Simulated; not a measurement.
## Ir wire along [110], 4 atoms a period: bands by functional and under strain

Aim: is the Ir wire along [110], 4 atoms a period a metal or a semiconductor?

Main program and level: unnamed code; DFT PBE, plane waves, PAW; relaxation of a wire's period, in the first sound run; inputs show where later runs differ.

## (1) Starting point

The cell holds 4 atoms: 4 Ir. Its edges and angles: a = 8.735 Å, b = 10.905 Å, c = 2.737 Å, α = 90.0°, β = 90.0°, γ = 90.0°. Vacuum lies along a and b. The structure's axis is c.

## (2) Relaxing the period

Band widths follow the bond lengths, so the wire is relaxed first. The atoms and the third cell vector are free; the box across stays fixed as vacuum. Moments are seeded so that a magnetic state can form if it lies lower. A Fermi-Dirac smearing is set since the result may be a metal. The pressure printed is a third of the stress's trace over the whole box, vacuum included; only the stress along the axis is relaxed.

Contents of input.yaml:

```yaml
crystal:
  lattice:
    - [8.735, 0.0, 0.0]
    - [0.0, 10.905, 0.0]
    - [0.0, 0.0, 2.7365032432]
  atoms:
    - { symbol: Ir, position: [0.389238695, 0.437253702, 0.0], spin: 0.8 }
    - { symbol: Ir, position: [0.610761305, 0.311783586, 0.5], spin: 0.8 }
    - { symbol: Ir, position: [0.610761305, 0.562723819, 0.5], spin: 0.8 }
    - { symbol: Ir, position: [0.389238695, 0.688193935, 0.0], spin: 0.8 }
magnetization:
  spin_polarized: true
kpoints:
  mp_grid: { grid: [1, 1, 30] }
scf:
  occupations: { method: fermi_dirac, width: 0.05 }
hamiltonian:
  xc: pbe
relax:
  cell: { fix: [a, b, alpha, beta, gamma] }
  max_steps: 60
```

Command:

```sh
dft run input.yaml --threads 8 --pin off --max-ram 16384MiB --backend cpu --events-out ev --progress --plain --runs-dir out
```

Numbers of over 12 decimals in the logs are rounded to 6 here.

Output:

```text
Engine: dft, x86_64-unknown-linux-gnu
Pseudopotentials: kind: paw
Pseudopotential: Ir, paw, valence charge 17, recommended cutoff 420 eV (normal), Ir.paw
Functional definition: PBE
  parameter kappa = 0.804
  parameter beta = 0.066725
  exchange = pbe_x(kappa = kappa, mu = beta*pi^2/3)
  correlation = pbe_c(beta = beta)
Crystal: 4 atoms, lattice volume = 260.666 Å³
Basis set: ecut = 420 eV, 5109 PW (Γ), exchange–correlation on 120×150×40 points (8 copies of the dense FFT grid, shifted against one another)
Bands: 43, of which v1, the nominal top of the filled ones, is band 34 counted from 1 (33 counted from 0)
Symmetry: 4 space group operations
Space group: P21/m (ITA 11), of the structure as read, at distance tolerance 6.4e-5 Å
Magnetic group: BNS 11.50 (UNI 57), of the structure as read, at distance tolerance 6.4e-5 Å
k-points: 16 of 30
Non-local potential: Ir, projectors of the file, l = 0: 3, l = 1: 2, l = 2: 2, l = 3: 1
PAW form: soft (Blöchl's): semilocal exchange-correlation on the pseudo side does not see the compensation charge
PAW one-centre angular grid: Ir, 590 points (default); XC on 64 Gauss nodes
Initial density: superposition of atomic densities (neutral atoms: chi_scale 0, normalization atom)
Starting moments: Σ|m| = 3.2 μB on 4 of 4 sites
Initial wavefunctions: pseudopotential atomic-orbital guess
Functional: x = pbe(κ = 0.804, μ = 0.219515), c = pbe(β = 0.066725)
SCF iter   1: F=—  HF=-47731.168938 eV  |F-HF|=—  |Δ(HF+E_count)|=         —  Δρ=1.36e-2 (↑1.21e-2 ↓1.36e-2)  dr2=3.81e0  dr2_m=6.98e-2  M=2.810 μB ∫|m|=2.818 μB  β_m=0.30  ethr=3.10e-3  ⟨swp⟩=7.9  Hψ=5823  notcnv=0  defer=3
Mixer restart at iter 1: flushing history
preconditioner: auto → LDOS  [metal: Δε(μ)=0.023 eV  Ē_g=4.944 eV  σ=0.050 eV  W_gap=0.12  n_scr=32 (ndim 8)  ℏωp=13.8 eV  f_vac=0.579  D(μ)=9.02/eV (n_scr^D=68)]
spin=Collinear: LDOS preconditioning applied to the charge; magnetization (m = ρ↑ − ρ↓) channel mixes plain (no charge-response kernel on spin).
SCF iter   2: F=—  HF=-47731.084859 eV  |F-HF|=—  |Δ(HF+E_count)|=   8.41e-2  Δρ=8.20e-3 (↑7.73e-3 ↓8.20e-3)  dr2=6.81e-1  dr2_m=4.51e-2  M=2.799 μB ∫|m|=2.812 μB  β_m=0.39  ethr=3.10e-3  ⟨swp⟩=2.0  Hψ=2453  notcnv=0  defer=26
SCF iter   3: F=—  HF=-47731.476914 eV  |F-HF|=—  |Δ(HF+E_count)|=   3.92e-1  Δρ=4.27e-3 (↑4.27e-3 ↓4.11e-3)  dr2=7.76e-2  dr2_m=1.58e-2  M=2.761 μB ∫|m|=2.791 μB  β_m=0.60  ethr=1.00e-3  ⟨swp⟩=2.2  Hψ=2122  notcnv=0  defer=26
SCF iter   4: F=—  HF=-47731.668107 eV  |F-HF|=—  |Δ(HF+E_count)|=         —  Δρ=2.32e-3 (↑2.32e-3 ↓2.31e-3)  dr2=7.50e-3  dr2_m=1.04e-2  M=2.451 μB ∫|m|=2.504 μB  β_m=0.60  ethr=1.14e-4  ⟨swp⟩=2.5  Hψ=2340  notcnv=0  defer=27
SCF iter   5: F=—  HF=-47731.674383 eV  |F-HF|=—  |Δ(HF+E_count)|=   6.28e-3  Δρ=1.28e-3 (↑1.24e-3 ↓1.28e-3)  dr2=1.04e-3  dr2_m=3.34e-3  M=2.395 μB ∫|m|=2.451 μB  β_m=0.80  ethr=1.10e-5  ⟨swp⟩=2.5  Hψ=2348  notcnv=0  defer=27
SCF iter   6: F=—  HF=-47731.676631 eV  |F-HF|=—  |Δ(HF+E_count)|=   2.25e-3  Δρ=3.91e-4 (↑3.79e-4 ↓3.91e-4)  dr2=6.20e-4  dr2_m=2.76e-4  M=2.304 μB ∫|m|=2.358 μB  β_m=0.74  ethr=1.52e-6  ⟨swp⟩=2.2  Hψ=2733  notcnv=0  defer=27
SCF iter   7: F=—  HF=-47731.676590 eV  |F-HF|=—  |Δ(HF+E_count)|=   4.05e-5  Δρ=1.88e-4 (↑1.88e-4 ↓1.86e-4)  dr2=7.62e-5  dr2_m=7.06e-5  M=2.284 μB ∫|m|=2.337 μB  β_m=0.87  ethr=9.11e-7  ⟨swp⟩=2.4  Hψ=2345  notcnv=0  defer=27
SCF iter   8: F=—  HF=-47731.676648 eV  |F-HF|=—  |Δ(HF+E_count)|=   5.79e-5  Δρ=6.06e-5 (↑6.06e-5 ↓5.75e-5)  dr2=2.99e-5  dr2_m=4.53e-6  M=2.263 μB ∫|m|=2.313 μB  β_m=0.84  ethr=1.12e-7  ⟨swp⟩=2.4  Hψ=2724  notcnv=0  defer=27
SCF iter   9: F=—  HF=-47731.676652 eV  |F-HF|=—  |Δ(HF+E_count)|=   3.46e-6  Δρ=2.62e-5 (↑2.62e-5 ↓2.54e-5)  dr2=3.47e-6  dr2_m=1.11e-6  M=2.257 μB ∫|m|=2.307 μB  β_m=0.86  ethr=4.39e-8  ⟨swp⟩=2.3  Hψ=2293  notcnv=0  defer=27
SCF iter  10: F=—  HF=-47731.676653 eV  |F-HF|=—  |Δ(HF+E_count)|=   1.85e-6  Δρ=1.29e-5 (↑1.29e-5 ↓1.21e-5)  dr2=2.96e-7  dr2_m=2.78e-7  M=2.255 μB ∫|m|=2.305 μB  β_m=0.87  ethr=5.10e-9  ⟨swp⟩=2.0  Hψ=2038  notcnv=0  defer=27
SCF iter  11: F=—  HF=-47731.676654 eV  |F-HF|=—  |Δ(HF+E_count)|=   3.27e-7  Δρ=4.74e-6 (↑4.74e-6 ↓4.28e-6)  dr2=6.98e-8  dr2_m=3.96e-8  M=2.254 μB ∫|m|=2.304 μB  β_m=0.93  ethr=4.35e-10  ⟨swp⟩=2.5  Hψ=2973  notcnv=0  defer=27
SCF iter  12: F=—  HF=-47731.676654 eV  |F-HF|=—  |Δ(HF+E_count)|=   6.96e-8  Δρ=1.97e-6 (↑1.97e-6 ↓1.66e-6)  dr2=4.66e-8  dr2_m=3.89e-9  M=2.254 μB ∫|m|=2.304 μB  β_m=0.78  ethr=1.03e-10  ⟨swp⟩=2.8  Hψ=2781  notcnv=0  defer=27
SCF iter  13: F=-47731.676654 eV  HF=-47731.676654 eV  |F-HF|=2.59e-9  |Δ(HF+E_count)|=   8.72e-9  Δρ=1.03e-6 (↑7.50e-7 ↓1.03e-6)  dr2=5.01e-9  dr2_m=1.13e-9  M=2.254 μB ∫|m|=2.304 μB  ethr=6.86e-11  ⟨swp⟩=2.1  Hψ=4347  notcnv=0
SCF 1 converged in 13 iterations: F = -47731.676654 eV  dr2 = 5.01e-9
  greatest PAW one-centre occupation: 1.000 electrons in one spin orbital (limit 2), on the Ir atom at site 2 (counted from 0), in its partial waves of l = 0
relax step   1: F+E_penalty+E_count = -47731.67665377 eV  Δ(F+E_penalty+E_count) = +0.000e0 eV  max|allowed force component| = 2.293e0 eV/Å  Δτ_max = 0.0000 Å  P = -6.977 GPa  Ω = 260.666 Å³  fix = [a, b, alpha, beta, gamma]  reactions: a -4.023, b -6.439 GPa; gamma -1.700 GPa/rad  (13 SCF iters, dr2 threshold 1.00e-7 eV, accepted)
Crystal: 4 atoms, lattice volume = 251.285 Å³
Basis set: ecut = 420 eV, 4953 PW (Γ), exchange–correlation on 120×150×40 points (8 copies of the dense FFT grid, shifted against one another)
Initial density: handed on by an earlier stage of this run
Starting moments: Σ|m| = 3.2 μB on 4 of 4 sites; this step starts from the density that it was given
Initial wavefunctions: those handed on with the density
iter 1 solved again at ethr=5.80e-4 eV; its pass at ethr=3.10e-3 eV (dr2=3.95e-1 eV) is discarded
SCF iter   1: F=—  HF=-47732.527176 eV  |F-HF|=—  |Δ(HF+E_count)|=         —  Δρ=9.68e-3 (↑9.13e-3 ↓9.68e-3)  dr2=4.03e-1  dr2_m=9.21e-2  M=1.746 μB ∫|m|=1.774 μB  β_m=0.30  ethr=5.80e-4  ⟨swp⟩=1.4  Hψ=7024  notcnv=0
preconditioner: auto → LDOS  [metal: Δε(μ)=0.021 eV  Ē_g=5.814 eV  σ=0.050 eV  W_gap=0.10  n_scr=32 (ndim 8)  ℏωp=14.1 eV  f_vac=0.622  D(μ)=7.21/eV (n_scr^D=40)]
spin=Collinear: LDOS preconditioning applied to the charge; magnetization (m = ρ↑ − ρ↓) channel mixes plain (no charge-response kernel on spin).
SCF iter   2: F=—  HF=-47732.474307 eV  |F-HF|=—  |Δ(HF+E_count)|=   5.29e-2  Δρ=6.24e-3 (↑6.17e-3 ↓6.24e-3)  dr2=9.14e-2  dr2_m=4.51e-2  M=1.777 μB ∫|m|=1.804 μB  β_m=0.44  ethr=5.80e-4  ⟨swp⟩=2.1  Hψ=2202  notcnv=0
[...]
relax step  17: F+E_penalty+E_count = -47732.91257288 eV  Δ(F+E_penalty+E_count) = -1.714e-4 eV  max|allowed force component| = 5.471e-3 eV/Å  Δτ_max = 0.0413 Å  P = -0.025 GPa  Ω = 241.119 Å³  energy of the carried Pulay correction = +1.953e-3 eV  fix = [a, b, alpha, beta, gamma]  reactions: a -0.087, b +0.010 GPa; gamma -0.004 GPa/rad  (9 SCF iters, dr2 threshold 2.32e-7 eV, accepted)
relax step  18: F+E_penalty+E_count = -47732.91265863 eV  Δ(F+E_penalty+E_count) = -8.575e-5 eV  max|allowed force component| = 9.080e-3 eV/Å  Δτ_max = 0.0221 Å  P = -0.041 GPa  Ω = 241.129 Å³  energy of the carried Pulay correction = +1.952e-3 eV  fix = [a, b, alpha, beta, gamma]  reactions: a -0.103, b -0.009 GPa; gamma -0.013 GPa/rad  (12 SCF iters, accepted)
relax step  19: F+E_penalty+E_count = -47732.91273758 eV  Δ(F+E_penalty+E_count) = -7.895e-5 eV  max|allowed force component| = 2.668e-2 eV/Å  Δτ_max = 0.0585 Å  P = -0.084 GPa  Ω = 241.128 Å³  energy of the carried Pulay correction = +1.952e-3 eV  fix = [a, b, alpha, beta, gamma]  reactions: a -0.149, b -0.068 GPa; gamma -0.034 GPa/rad  (13 SCF iters, accepted)
relax step  20: F+E_penalty+E_count = -47732.91281315 eV  Δ(F+E_penalty+E_count) = -7.558e-5 eV  max|allowed force component| = 6.026e-3 eV/Å  Δτ_max = 0.0048 Å  P = -0.028 GPa  Ω = 241.128 Å³  energy of the carried Pulay correction = +1.952e-3 eV  fix = [a, b, alpha, beta, gamma]  reactions: a -0.093, b +0.002 GPa; gamma -0.016 GPa/rad  (7 SCF iters, dr2 threshold 4.45e-8 eV, accepted)
Basis set: ecut = 420 eV, 4737 PW (Γ), exchange–correlation on 120×150×36 points (8 copies of the dense FFT grid, shifted against one another)
Initial wavefunctions: pseudopotential atomic-orbital guess (no wavefunctions were taken with the density)
iter 1 solved again at ethr=1.88e-6 eV; its pass at ethr=3.10e-3 eV (dr2=1.28e-3 eV) is discarded
SCF iter   1: F=—  HF=-47732.909232 eV  |F-HF|=—  |Δ(HF+E_count)|=         —  Δρ=9.90e-5 (↑9.90e-5 ↓9.44e-5)  dr2=2.16e-5  dr2_m=1.05e-7  M=1.525 μB ∫|m|=1.547 μB  β_m=0.65  ethr=1.88e-6  ⟨swp⟩=3.6  Hψ=9972  notcnv=0
preconditioner: auto → LDOS  [metal: Δε(μ)=0.017 eV  Ē_g=5.656 eV  σ=0.050 eV  W_gap=0.08  n_scr=20 (ndim 8)  ℏωp=14.3 eV  f_vac=0.605  D(μ)=7.17/eV (n_scr^D=42)]
spin=Collinear: LDOS preconditioning applied to the charge; magnetization (m = ρ↑ − ρ↓) channel mixes plain (no charge-response kernel on spin).
SCF iter   2: F=—  HF=-47732.909139 eV  |F-HF|=—  |Δ(HF+E_count)|=   9.30e-5  Δρ=3.19e-5 (↑3.19e-5 ↓3.07e-5)  dr2=1.82e-6  dr2_m=1.84e-8  M=1.525 μB ∫|m|=1.547 μB  β_m=0.57  ethr=3.18e-8  ⟨swp⟩=2.9  Hψ=2707  notcnv=0
SCF iter   3: F=—  HF=-47732.909142 eV  |F-HF|=—  |Δ(HF+E_count)|=   2.26e-6  Δρ=8.04e-6 (↑8.04e-6 ↓7.58e-6)  dr2=1.98e-7  dr2_m=1.37e-8  M=1.525 μB ∫|m|=1.547 μB  β_m=0.65  ethr=2.68e-9  ⟨swp⟩=2.1  Hψ=2000  notcnv=0
SCF iter   4: F=—  HF=-47732.909142 eV  |F-HF|=—  |Δ(HF+E_count)|=   1.77e-7  Δρ=2.26e-6 (↑2.26e-6 ↓2.07e-6)  dr2=1.35e-8  dr2_m=5.22e-9  M=1.525 μB ∫|m|=1.547 μB  β_m=0.82  ethr=2.92e-10  ⟨swp⟩=2.0  Hψ=1971  notcnv=0
SCF iter   5: F=—  HF=-47732.909142 eV  |F-HF|=—  |Δ(HF+E_count)|=   1.97e-8  Δρ=7.15e-7 (↑7.15e-7 ↓6.57e-7)  dr2=1.08e-9  dr2_m=8.68e-10  M=1.525 μB ∫|m|=1.547 μB  β_m=0.87  ethr=1.98e-11  ⟨swp⟩=3.2  Hψ=2867  notcnv=0
SCF iter   6: F=—  HF=-47732.909142 eV  |F-HF|=—  |Δ(HF+E_count)|=  9.90e-10  Δρ=3.64e-7 (↑3.64e-7 ↓3.56e-7)  dr2=3.96e-10  dr2_m=2.40e-10  M=1.526 μB ∫|m|=1.547 μB  β_m=0.94  ethr=1.59e-12  ⟨swp⟩=3.2  Hψ=2998  notcnv=0
SCF iter   7: F=—  HF=-47732.909142 eV  |F-HF|=—  |Δ(HF+E_count)|=  2.33e-10  Δρ=2.03e-7 (↑1.83e-7 ↓2.03e-7)  dr2=3.42e-10  dr2_m=5.46e-11  M=1.526 μB ∫|m|=1.547 μB  β_m=0.87  ethr=1.00e-12  ⟨swp⟩=2.6  Hψ=2615  notcnv=0
SCF iter   8: F=—  HF=-47732.909142 eV  |F-HF|=—  |Δ(HF+E_count)|=  1.46e-11  Δρ=7.17e-8 (↑5.76e-8 ↓7.17e-8)  dr2=2.19e-11  dr2_m=6.69e-12  M=1.526 μB ∫|m|=1.547 μB  β_m=0.88  ethr=1.00e-12  ⟨swp⟩=2.0  Hψ=1955  notcnv=0
SCF iter   9: F=-47732.909142 eV  HF=-47732.909142 eV  |F-HF|=2.91e-11  |Δ(HF+E_count)|=  1.46e-11  Δρ=3.16e-8 (↑3.16e-8 ↓2.91e-8)  dr2=1.71e-11  dr2_m=4.96e-13  M=1.526 μB ∫|m|=1.547 μB  ethr=1.00e-12  ⟨swp⟩=4.0  Hψ=5022  notcnv=0
SCF 21 converged in 9 iterations: F = -47732.909142 eV  dr2 = 1.71e-11
relax step  21: F+E_penalty+E_count = -47732.90914194 eV  Δ(F+E_penalty+E_count) = +3.671e-3 eV  max|allowed force component| = 6.124e-3 eV/Å  Δτ_max = 0.0000 Å  P = -0.017 GPa  Ω = 241.128 Å³  fix = [a, b, alpha, beta, gamma]  reactions: a -0.085, b +0.009 GPa; gamma -0.014 GPa/rad  stress off target by 2.54e-2 GPa on what of the cell is left free  SCF on the basis re-selected at this cell (its energy is not comparable with the rows above)  (9 SCF iters)
basis re-selected at this cell: Δ(F+E_penalty+E_count) = +3.671e-3 eV, ΔP = +0.011 GPa vs the last step (what re-selecting the basis moved, of the pressure what is left beyond the Pulay correction that the steps carried, after the strain that the cell walked since its last selection, with what the two solves' SCF thresholds leave and, on support functions, any second-order correction that the steps lacked; it is no measure of the basis error at this ecutwfc). The dense FFT grid was sized anew with the basis: this SCF ran on 60×75×18 points, the steps before it on 60×75×20, so part of this shift can come from that change (see relax.cell in the input reference). [rest of the remark cut]
SCF converged after 9 iterations
Magnetization: 1.5256 μB (34.7628 up, 33.2372 down)
Absolute magnetization: 1.5475 μB (∫|ρ↑−ρ↓|, with the PAW one-centre terms)
Spin contamination: 0.0165 ħ² per cell (⟨S²⟩ above its minimum at these occupations)
Per-site moments (μB) at R_I (Å): [(0.336874, 1.034641), (0.286112, 1.034641), (0.336874, 1.034641), (0.286112, 1.034641)]
Free energy (F): -47732.909142 eV
Harris-Foulkes:  -47732.909142 eV  (|F-HF|=2.91e-11)
Internal energy: -47732.849795 eV  (E = F + TS)
E sigma→0 (E₀):  -47732.879468 eV
Entropy (-TS):   -0.059347 eV (-14.837 meV/atom)
Fermi energy:    2.129969 eV
--- Per-component energies (eV) ---
  E_band       = -1873.656166
  E_kinetic    = 2485.011442
  E_local      = -27117.608889  (includes V_loc(G=0)·N_el)
  E_nonlocal   = 298.762920
  E_hartree    = 12289.069570
  E_xc         = -1062.298731
  E_vxc        = -1186.909378  (∫ρ·V_xc dr)
  E_paw        = -36895.992644  (= ΣΔE_a)
  E_vpaw       = -931.051935  (= ΣTr[D̂ρ^β])
  E_aug_tail   = 0.000254  (compensation charges beyond the density's cutoff)
  E_ewald      = 2270.206282
  E_smearing   = -0.059347  (= −TS)
  E_closure    = 0.000000  (closes the sum)
  Σ components = -47732.909142   (vs F -47732.909142, Δ=0.00e0)
--- Forces (eV/Å), atoms counted from 1 ---
  atom   1  Ir     0.00036319     0.00172878     0.00000000
  atom   2  Ir    -0.00432189     0.00612429     0.00000000
  atom   3  Ir    -0.00036319    -0.00172878     0.00000000
  atom   4  Ir     0.00432189    -0.00612429     0.00000000
  max |Σ_I F_I| component: 0.00e0 eV/Å
--- Stress (GPa, compression-positive) ---
       -0.085373       0.013798       0.000000
        0.013798       0.008802       0.000000
        0.000000       0.000000       0.025406
  P = ⅓ Tr σ = -0.0171 GPa (-0.171 kbar)
--- Relaxed structure (20 steps of the walk, 18 accepted, 1 SCFs on fresh bases) ---
  F+E_penalty+E_count = -47732.90914194 eV   max|allowed force component| = 6.124e-3 eV/Å   (the final SCF, on the basis selected at the relaxed cell)
  cell:  # Å, volume = 241.1276 Å³
    - [8.735, 0, 0.0]
    - [0, 10.905, 0.0]
    - [0.0, 0.0, 2.531386]
  atoms:
    - { symbol: Ir, position: [0.414421, 0.415066, 0.0] }
    - { symbol: Ir, position: [0.672076, 0.365588, 0.5] }
    - { symbol: Ir, position: [0.585579, 0.584911, 0.5] }
    - { symbol: Ir, position: [0.327924, 0.634390, 0.0] }
```

Run time: 51 s. Hardware: 8 threads of Intel Xeon 6975P-C (Granite Rapids), shared host; peak memory 1 GiB.

Step by step:

```csv
step,energy less that of the first step (eV),largest force component (eV/Å),pressure (GPa),volume (Å³)
1,0.0000,2.2931,-6.98,260.67
2,-0.8198,2.3676,2.04,251.28
3,-1.1766,0.4944,-0.89,243.61
4,-1.2161,0.2384,0.03,241.27
5,-1.2268,0.0714,0.10,241.19
6,-1.2297,0.0967,-0.21,241.14
7,-1.2302,0.0420,-0.07,241.14
8,-1.2319,0.0061,-0.01,241.14
9,-1.2289,0.2269,-0.55,241.13
10,-1.2327,0.0120,0.01,241.13
11,-1.2338,0.0568,-0.14,241.11
12,-1.2342,0.0575,-0.15,241.15
13,-1.2353,0.0137,-0.01,241.14
14,-1.2341,0.1379,-0.32,241.05
15,-1.2355,0.0154,-0.01,241.16
16,-1.2357,0.0609,-0.15,241.14
17,-1.2359,0.0055,-0.03,241.12
18,-1.2360,0.0091,-0.04,241.13
19,-1.2361,0.0267,-0.08,241.13
20,-1.2362,0.0060,-0.03,241.13
21*,-1.2325,0.0061,-0.02,241.13
```

Relaxation steps marked * repeat the geometry before them on a plane-wave basis chosen anew for their cell, so energy and pressure can jump there. Relaxation steps 9, 14 were tried and not accepted.

The run keeps the 4 symmetry operations that it works with, so distortions that break them were not tested.

```csv
cell as run,before,after,change
c (Å),2.737,2.531,-7.5 %
```

The atoms that moved most (Å, along periodic axes as changes of fractional coordinates times the final cell, across vacuum about the mean position):

```csv
atom,dx,dy,dz,length
Ir2,0.536,0.587,0.000,0.794
Ir4,-0.536,-0.587,0.000,0.794
Ir1,0.220,-0.242,0.000,0.327
Ir3,-0.220,0.242,0.000,0.327
```

Numbers from this step:

```
energy at zero smearing    : -47732.8795 eV
total moment               : 1.526 μB
absolute moment            : 1.548 μB
cell length along the wire : 2.531 Å
```

Site moment by atom:

```csv
atom,site moment (μB)
Ir1,0.337
Ir2,0.286
Ir3,0.337
Ir4,0.286
```

The cell's length comes to 2.531 Å with an absolute moment of 1.55 μB a cell.

(Part 1 of 3 ends here.)

[Logs are printed without paths, hosts, clocks, repeated set-up lines and the standing remarks that a program may print on its own settings, such as how far it seeks lower states.]

[Hosts, paths, dates, database ids (printed as entryN), source tags and the programs' standing remarks are cut or masked in the printed files.]
